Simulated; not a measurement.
# W(100) / 5.0 Å vacuum / W(100): how fine must the k-mesh be?, part 2 of 2

Aim: the cost and the error of coarse meshes across the current in W(100) / 5.0 Å vacuum / W(100).

unnamed code; plane-wave DFT, PBE, PAW files; density and current solved under bias between two reservoirs (Landauer), atoms on ideal sites.

So far. Step 4 (Transmission mesh of span 50 Å): The biased cycles converged, and the potential of a lead differs from one period to the next by at most 72 meV, more than the few hundredths of an eV wanted.

## (5) Transmission mesh of span 90 Å

This rung takes 9×9 points for the density and 30×30 for the transmission; the ladder names a rung by the width, 90 Å, that the transmission's count times the spacing of lattice rows has to reach.

input.yaml

```yaml
crystal:
  lattice:
    - [3.1648, 0.0, 0.0]
    - [0.0, 3.1648, 0.0]
    - [0.0, 0.0, 63.3072]
  atoms:
    - { symbol: W, position: [0.0, 0.0, 0.1105719413] }
    - { symbol: W, position: [0.5, 0.5, 0.1355675184] }
    - { symbol: W, position: [0.0, 0.0, 0.1605630955] }
    - { symbol: W, position: [0.5, 0.5, 0.1855586726] }
    - { symbol: W, position: [0.0, 0.0, 0.2105542498] }
    - { symbol: W, position: [0.5, 0.5, 0.2355498269] }
    - { symbol: W, position: [0.0, 0.0, 0.260545404] }
    - { symbol: W, position: [0.5, 0.5, 0.2855409811] }
    - { symbol: W, position: [0.0, 0.0, 0.3105365582] }
    - { symbol: W, position: [0.5, 0.5, 0.3355321354] }
    - { symbol: W, position: [0.0, 0.0, 0.3605277125] }
    - { symbol: W, position: [0.5, 0.5, 0.3855232896] }
    - { symbol: W, position: [0.0, 0.0, 0.4105188667] }
    - { symbol: W, position: [0.5, 0.5, 0.4355144439] }
    - { symbol: W, position: [0.0, 0.0, 0.460510021] }
    - { symbol: W, position: [0.0, 0.0, 0.539489979] }
    - { symbol: W, position: [0.5, 0.5, 0.5644855561] }
    - { symbol: W, position: [0.0, 0.0, 0.5894811333] }
    - { symbol: W, position: [0.5, 0.5, 0.6144767104] }
    - { symbol: W, position: [0.0, 0.0, 0.6394722875] }
    - { symbol: W, position: [0.5, 0.5, 0.6644678646] }
    - { symbol: W, position: [0.0, 0.0, 0.6894634418] }
    - { symbol: W, position: [0.5, 0.5, 0.7144590189] }
    - { symbol: W, position: [0.0, 0.0, 0.739454596] }
    - { symbol: W, position: [0.5, 0.5, 0.7644501731] }
    - { symbol: W, position: [0.0, 0.0, 0.7894457502] }
    - { symbol: W, position: [0.5, 0.5, 0.8144413274] }
    - { symbol: W, position: [0.0, 0.0, 0.8394369045] }
    - { symbol: W, position: [0.5, 0.5, 0.8644324816] }
    - { symbol: W, position: [0.0, 0.0, 0.8894280587] }
kpoints:
  mp_grid: { grid: [9, 9, 1] }
hamiltonian:
  xc: pbe
scf:
  occupations: { method: fermi_dirac, width: 0.1 }
  max_iter: 80
output:
  current_voltage:
    leads: [[6, 8], [21, 23]]
    bias: [0.5]
    kmesh: [30, 30]
    de: 0.036
    electrode_ends: [14, 15]
  write_potential: true
  write_density: true
  volumetric_format: npy
```

The run is started by

```console
> dft run input.yaml --threads 8 --pin off --max-ram 15360MiB --backend cpu --events-out ev --progress --plain --runs-dir out
```

Numbers of over 12 decimals in the logs are rounded to 6 here.

What it wrote:

```text
[...]
Crystal: 30 atoms, lattice volume = 634.082 Å³
Basis set: ecut = 420 eV, 12483 PW (Γ)
Bands: 252, of which v1, the nominal top of the filled ones, is band 210 counted from 1 (209 counted from 0)
Symmetry: 16 space group operations
[...]
k-points: 15 of 81
[...]
SCF iter   1: F=—  HF=-311534.716135 eV  |F-HF|=—  |Δ(HF+E_count)|=         —  Δρ=8.79e-3  dr2=2.74e1  ethr=1.77e-3  ⟨swp⟩=6.7  Hψ=15736  notcnv=0
[...]
SCF iter   9: F=-311534.449493 eV  HF=-311534.449493 eV  |F-HF|=3.00e-8  |Δ(HF+E_count)|=   6.04e-8  Δρ=2.03e-6  dr2=7.11e-8  ethr=2.38e-11  ⟨swp⟩=9.1  Hψ=10821  notcnv=0
SCF 1 converged in 9 iterations: F = -311534.449493 eV  dr2 = 7.11e-8
[...]
bias +0 V, iteration  1: dr2 3.50e-2 eV, mean Fermi level 15.9427 eV
bias +0 V, iteration  2: dr2 7.96e-4 eV, mean Fermi level 15.9441 eV
bias +0 V, iteration  3: dr2 2.06e-4 eV, mean Fermi level 15.9447 eV
bias +0 V, iteration  4: dr2 4.22e-6 eV, mean Fermi level 15.9448 eV
bias +0 V, iteration  5: dr2 9.59e-7 eV, mean Fermi level 15.9450 eV
bias +0 V, iteration  6: dr2 1.19e-7 eV, mean Fermi level 15.9450 eV
bias +0 V, iteration  7: dr2 1.88e-8 eV, mean Fermi level 15.9451 eV
bias +0.5 V, iteration  1: dr2 2.68e2 eV, mean Fermi level 15.9490 eV
bias +0.5 V, iteration  2: dr2 2.31e1 eV, mean Fermi level 15.9474 eV
bias +0.5 V, iteration  3: dr2 2.71e0 eV, mean Fermi level 15.9490 eV
bias +0.5 V, iteration  4: dr2 7.45e-2 eV, mean Fermi level 15.9479 eV
bias +0.5 V, iteration  5: dr2 1.66e-2 eV, mean Fermi level 15.9489 eV
bias +0.5 V, iteration  6: dr2 7.66e-4 eV, mean Fermi level 15.9489 eV
bias +0.5 V, iteration  7: dr2 3.97e-5 eV, mean Fermi level 15.9489 eV
bias +0.5 V, iteration  8: dr2 1.09e-5 eV, mean Fermi level 15.9489 eV
bias +0.5 V, iteration  9: dr2 8.13e-7 eV, mean Fermi level 15.9489 eV
bias +0.5 V, iteration 10: dr2 1.13e-7 eV, mean Fermi level 15.9489 eV
bias +0.5 V, iteration 11: dr2 8.63e-9 eV, mean Fermi level 15.9489 eV
transmission: 572 of 5712 steps passed
transmission: 1146 of 5712 steps passed
[...]
transmission: 5712 of 5712 steps passed
[...]
SCF converged after 9 iterations
Free energy (F): -311534.449493 eV
[...]
Internal energy: -311533.763822 eV  (E = F + TS)
E sigma→0 (E₀):  -311534.106657 eV
Entropy (-TS):   -0.685671 eV (-22.856 meV/atom)
Fermi energy:    15.945127 eV
[...]
--- Band table (eV; the first three rows and the last of 15) ---
  k-point 0: bands = [... 206 lower, 15.5095, 15.6578, 15.6588, 15.6703, 15.6706, 15.6988, 15.6988, 15.7004, ... 38 higher]
  k-point 1: bands = [... 206 lower, 15.6499, 15.7272, 15.7336, 15.8918, 15.9011, 15.9252, 16.0125, 16.0482, ... 38 higher]
  k-point 2: bands = [... 206 lower, 15.9797, 15.9800, 16.0464, 16.0476, 16.1655, 16.1951, 16.2003, 16.2010, ... 38 higher]
  k-point 14: bands = [... 206 lower, 17.4949, 17.5140, 17.5736, 17.5736, 17.5995, 17.5996, 17.6057, 17.6617, ... 38 higher]
--- Current–voltage curve ---
[...]
electrodes : end at 29.15 and 34.15 Å
  density    : 369 bands, filled at a thermal energy of 1.000e-1 eV; current at 300 K
[...]
At 0 V the conductance is 1.2871e-5 S, 1.2850e14 S/m².
```

It took 19 min on 8 threads of Arm Neoverse V1, shared host; peak memory 11 GiB; 1.8 h of CPU time.

This step gave:

| Item | Value |
| --- | --- |
| free energy | -311534.4495 eV |
| energy at zero smearing | -311534.1067 eV |
| Fermi energy | 15.95 eV |
| conductance at 0 V | 1.29e14 S/m² |
| conductance at 0 V per cell | 0.1661 G₀ |
| current at 0.5 V | 4.99e-6 A |
| voltage drop at 0.5 V | 0.4424 V |
| I/V at the lowest positive bias, per cell | 0.1288 G₀ |

Cell area 10.016 Å². Current through one cell, I against bias:

```csv
bias (V),"current through one cell, I (μA)"
0.000,0
0.500,4.99
```

Curves for up to five of the biases; the window between the two Fermi levels is ±V/2. The transmission per spin, zone mean by energy, zero at the mean Fermi level; read off at these points:

```csv
energy (eV),0 V,0.5 V
-0.540,-,0.0689
-0.504,-,0.0669
-0.468,-,0.0688
-0.432,-,0.0724
-0.396,-,0.0813
-0.360,-,0.0825
-0.324,-,0.0914
-0.288,0.140,0.0982
-0.252,0.141,0.0907
-0.216,0.159,0.0902
-0.180,0.162,0.0876
-0.144,0.164,0.0991
-0.108,0.177,0.108
-0.072,0.176,0.118
-0.036,0.168,0.131
0.000,0.158,0.134
0.036,0.163,0.144
0.072,0.175,0.152
0.108,0.184,0.143
0.144,0.189,0.162
0.180,0.188,0.145
0.216,0.191,0.158
0.252,0.211,0.161
0.288,0.217,0.151
0.324,-,0.156
0.360,-,0.160
0.396,-,0.173
0.432,-,0.186
0.468,-,0.197
0.504,-,0.204
0.540,-,0.202
```

The open channels of the leads at 0 V, zone mean by energy, zero at the Fermi level:

```csv
energy (eV),channels left,channels right
-0.288,1.17,1.17
-0.252,1.19,1.19
-0.216,1.18,1.18
-0.180,1.20,1.20
-0.144,1.19,1.19
-0.108,1.17,1.17
-0.072,1.17,1.17
-0.036,1.15,1.15
0.000,1.18,1.18
0.036,1.22,1.22
0.072,1.28,1.28
0.108,1.35,1.35
0.144,1.34,1.34
0.180,1.39,1.39
0.216,1.51,1.51
0.252,1.56,1.56
0.288,1.61,1.61
```

Hartree potential energy less that at 0 V, planar mean, 0.5 V against z:

z (Å), Hartree potential energy less that at 0 V, planar mean, 0.5 V (eV) and a bar from the least value:
```
        0      0.003 ###############
        2      0.105 #####################
        4      0.204 ###########################
        6      0.257 ##############################
        8      0.254 ##############################
       10      0.253 ##############################
       12      0.251 ##############################
       14      0.249 ##############################
       16      0.243 #############################
       18      0.241 #############################
       20      0.232 ############################
       22      0.227 ############################
       24      0.205 ###########################
       26      0.205 ###########################
       28      0.169 #########################
       30      0.160 ########################
       32     -0.087 #########
       34     -0.201 ###
       36     -0.199 ###
       38     -0.212 ##
       40     -0.210 ##
       42     -0.218 ##
       44     -0.220 ##
       46     -0.228 #
       48     -0.236 #
       50     -0.241 
       52     -0.244 
       54     -0.246 
       56     -0.246 
       58     -0.244 
       60     -0.165 #####
       62     -0.064 ###########
```

The conductance at 0 V is 1.3e14 S/m², 11 % under the 1.4e14 S/m² of the last finished run.

## (6) The ladder

This step: plane-wave DFT, PBE, PAW files; density and current solved under bias between two reservoirs (Landauer), atoms on ideal sites; current against the mesh across the current.

Current at 0.5 V against span of the transmission's mesh:

```csv
span of the transmission's mesh (Å),current at 0.5 V (μA)
12.0,0.644
25.0,4.30
50.0,4.87
90.0,4.99
```

The conductance at 0 V by span of the transmission's mesh:

```csv
span of the transmission's mesh (Å),conductance at 0 V (S/m²)
12.0,1.2e13
25.0,1.2e14
50.0,1.4e14
90.0,1.3e14
```

## (7) Outcome

| Item | Value |
| --- | --- |
| current at 0.5 V, least span asked of the mesh across the current 50 Å | 4.870 µA |
| current at 0.5 V, least span asked of the mesh across the current 90 Å | 4.991 µA |

What this shows: Over the ladder the current at 0.5 V spans 675 %. Against the dearest finished run (19 min), the cheapest (3.9 min) is 87 % off in the current and the next-dearest (9.1 min) 2.4 %. The dearest run is a reference, not a converged limit. Both meshes change along the ladder, but the two middle rungs share the density's mesh: between them the current moves by 13 %, the effect of the transmission's mesh alone. On every other k-point the current of the dearest run differs by up to 0.32 % (at 0.5 V), a sign, though no proof, that the mesh serves. The drop across the junction at 0.5 V runs from 0.442 to 0.471 V, and the leads' misfit from 65 to 72 meV. Spin-orbit coupling is left out, which matters for W.

[Logs are printed without paths, hosts, clocks, repeated set-up lines and the standing remarks that a program may print on its own settings, such as how far it seeks lower states.]

[Hosts, paths, dates, database ids (printed as entryN), source tags and the programs' standing remarks are cut or masked in the printed files.]
